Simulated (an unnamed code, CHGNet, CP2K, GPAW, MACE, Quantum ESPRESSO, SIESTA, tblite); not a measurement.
# SIESTA on random packing of Na45P55 (at. %) (65 atoms): settings against a plane-wave reference, part 2 of 2

Aim: run random packing of Na45P55 (at. %) (65 atoms) in SIESTA and see how near its forces come to a plane-wave reference.

Program: SIESTA 5.4.2; the method stands at each step. Banners, paths, timers and routine set-up lines are dropped from the logs unmarked, and long logs keep their key lines alone; longer cuts are marked. The potentials were converted by us to PSML.

So far. Step 2 (PBE, DZP, shift 0.01 Ry, mesh 500 Ry): Forces lie 11 % from the reference's. Step 3 (revPBE, PBE potentials, DZP, shift 0.01 Ry, mesh 500 Ry): Against the first run (11 %), the force difference from the reference is 11 %; the model has changed, so this is no error of the program alone.

## 4. PBE, TZP, shift 0.01 Ry, mesh 500 Ry

Method: Kohn-Sham DFT, PBE, PseudoDojo 0.4.1 norm-conserving pseudopotentials (converted to PSML), numerical atomic orbitals (TZP), diagonalisation.

input.fdf

```
SystemLabel cell
NumberOfAtoms 65
NumberOfSpecies 2
%block ChemicalSpeciesLabel
  1 11 Na
  2 15 P
%endblock ChemicalSpeciesLabel
LatticeConstant 1.0 Ang
%block LatticeVectors
  11.11950 0.00000 0.00000
  0.00000 11.11950 0.00000
  0.00000 0.00000 11.11950
%endblock LatticeVectors
PAO.BasisSize TZP
PAO.EnergyShift 0.01 Ry
XC.Functional GGA
XC.Authors PBE
MeshCutoff 500 Ry
%block kgrid_Monkhorst_Pack
  1 0 0 0.0
  0 1 0 0.0
  0 0 1 0.0
%endblock kgrid_Monkhorst_Pack
SolutionMethod diagon
OccupationFunction FD
ElectronicTemperature 580 K
SCF.Mixer.Method Pulay
SCF.Mixer.Weight 0.05
SCF.Mixer.History 8
SCF.Mix Hamiltonian
MaxSCFIterations 300
SCF.DM.Tolerance 1e-04
SCF.H.Tolerance 1.0e-3 eV
WriteForces T
Write.HirshfeldPop T
Write.VoronoiPop T
Write.DM F
Write.H F
XML.Write F
AtomicCoordinatesFormat Fractional
%block AtomicCoordinatesAndAtomicSpecies
[... 65 atom lines left out: the same atoms as in the first run ...]
%endblock AtomicCoordinatesAndAtomicSpecies
```

The run is started by

```
$ OMP_NUM_THREADS=1 mpirun -np 2 siesta < input.fdf > output.txt
```

The program printed:

```text
Version         : 5.4.2
reinit: System Name:
reinit: System Label: cell
initatom: Reading input for the pseudopotentials and atomic orbitals ----------
Species number:   1 Atomic number:   11 Label: Na
Species number:   2 Atomic number:   15 Label: P
Ground state valence configuration (from tables):   3s01  3p00  3d00  4f00
Ground state valence configuration (from tables):   3s02  3p03  3d00  4f00
---- Processing specs for species: Na
GGA--PBE XC_GGA_X_PBE--XC_GGA_C_PBE pb
Semicore shell(s) with  8 electrons included in the valence for Na
[... lines left out ...]
stepf: Fermi-Dirac step function
        iscf     Eharris(eV)        E_KS(eV)     FreeEng(eV)     dDmax    Ef(eV) dHmax(eV)
[... lines left out ...]
SCF Convergence by DM+H criterion
[... lines left out ...]
SCF cycle converged after 22 iterations
[... lines left out ...]
   Max    2.771957
[... lines left out ...]
   Max    2.771957    constrained
Stress tensor Voigt[x,y,z,yz,xz,xy] (kbar):      -27.65      -38.78      -28.27        5.98        3.76       -6.21
[... lines left out ...]
siesta: FreeEng =    -42805.319467
[... lines left out ...]
siesta:       Ion-ion =  -17202.149817
siesta:         Total =  -42804.910252
siesta:         Fermi =      -4.211105
siesta: Stress tensor (static) (eV/Ang**3):
siesta:    -0.017256   -0.003877    0.002346
siesta:    -0.003877   -0.024206    0.003734
siesta:     0.002346    0.003734   -0.017645
siesta: Cell volume =       1374.851455 Ang**3
siesta: Pressure (static):
siesta:                Solid            Molecule  Units
siesta:           0.00021459          0.00039663  Ry/Bohr**3
siesta:           0.01970235          0.03641686  eV/Ang**3
siesta:          31.56664511         58.34623934  kBar
    Orbital volume contribution        =          71.002342 eV
    (Free)E + p_basis*V_orbitals       =      -42734.317125 eV
    (Free)Eharris+ p_basis*V_orbitals  =      -42734.317131 eV
Hirshfeld Atomic Populations:
Atom #   charge [q] valence [e]  Species
     1     0.088974    8.911026  Na
     2     0.102882    8.897118  Na
     3     0.076886    8.923114  Na
[...]
30    -0.000274    5.000274  P
    31    -0.033428    5.033428  P
    32    -0.176868    5.176868  P
[...]
--------------------
 Total     0.000010
Voronoi Atomic Populations:
Atom #   charge [q] valence [e]  Species
[...]
28     0.123872    8.876128  Na
    29     0.128362    8.871638  Na
[...]
64    -0.067323    5.067323  P
    65    -0.021810    5.021810  P
--------------------
 Total     0.000010
```

Numbers from this run, and their distance from the reference:

```yaml
r_m_s_force_component: 0.7894 eV/Å
r_m_s_difference_of_force_components: 89.88 meV/Å
longest_difference_of_force_vectors: 451.8 meV/Å
force_difference_over_r_m_s_force: 11.45 %
slope_of_forces_against_the_reference_s: 0.9994
correlation_of_force_components: 0.9935
pressure: 3.157 GPa
pressure_difference: 0.0044 GPa
```

Against the first run (11 %), the force difference from the reference is 11 %, with 902 basis functions against 729.

The run ends at a pressure of 3.16 GPa, with forces up to 2.9 eV/Å.

## 5. Side by side

Differences are against the plane-wave reference, forces as r.m.s. over components; share is that over the reference's r.m.s. force, slope the least-squares factor from reference forces to these. Total energies of different programs have different zeros and aren't compared.

| run | Δ force, r.m.s. (meV/Å) | share (%) | slope | Δ pressure (GPa) |
| --- | --- | --- | --- | --- |
| reference | - | - | - | - |
| SIESTA PBE, DZP, shift 0.01 Ry, mesh 500 Ry | 90.0 | 11.5 | 1.005 | 0.220 |
| SIESTA revPBE, PBE potentials, DZP, shift 0.01 Ry, mesh 500 Ry | 86.2 | 11.0 | 1.034 | 1.29 |
| SIESTA PBE, TZP, shift 0.01 Ry, mesh 500 Ry | 89.9 | 11.5 | 0.999 | 0.0044 |

Mean charges by element (e), by run and scheme:

| run | scheme | Na | P |
| --- | --- | --- | --- |
| SIESTA PBE, DZP, shift 0.01 Ry, mesh 500 Ry | Hirshfeld | +0.09 | -0.07 |
| SIESTA revPBE, PBE potentials, DZP, shift 0.01 Ry, mesh 500 Ry | Hirshfeld | +0.09 | -0.07 |
| SIESTA PBE, TZP, shift 0.01 Ry, mesh 500 Ry | Hirshfeld | +0.09 | -0.07 |

## 6. Outcome

```json
{
 "nearest in forces": "a tie at 11 % of 3 runs: SIESTA PBE, DZP, shift 0.01 Ry, mesh 500 Ry; SIESTA revPBE, PBE potentials, DZP, shift 0.01 Ry, mesh 500 Ry; SIESTA PBE, TZP, shift 0.01 Ry, mesh 500 Ry"
}
```

The PBE runs in local orbitals differ by 11 % in each run; basis, grid and potentials can all enter. Rows with another functional or a dispersion term differ by 11 % (SIESTA revPBE, PBE potentials, DZP, shift 0.01 Ry, mesh 500 Ry), which mixes the change of model with differences of basis and potentials, some of them made for another functional. The mean charges agree among these rows within 0.01 e. The reference's pressure holds the uncorrected Pulay stress of its 45 Ry basis, so small pressure differences, and their order, may be the reference's own error. The electron count is odd in these runs, and they have no spin polarisation, so the unpaired electron is spread evenly over both spins. The reference's pressure of 3.2 GPa belongs to a cell and atoms that aren't relaxed at this level. The electronic-structure runs sample only Γ, in a cell whose shortest periodic width is 11 Å, which is coarse for a cell with partly filled levels.

[Also dropped from logs without a mark: logging warnings of Python, and SIESTA's first energy breakdown and zero terms.]

[Logs are printed without paths, hosts, clocks, repeated set-up lines and the standing remarks that a program may print on its own settings, such as how far it seeks lower states.]

[Hosts, paths, dates, database ids (printed as entryN), source tags and the programs' standing remarks are cut or masked in the printed files.]

[This study's Quantum ESPRESSO runs used version 7.5.]
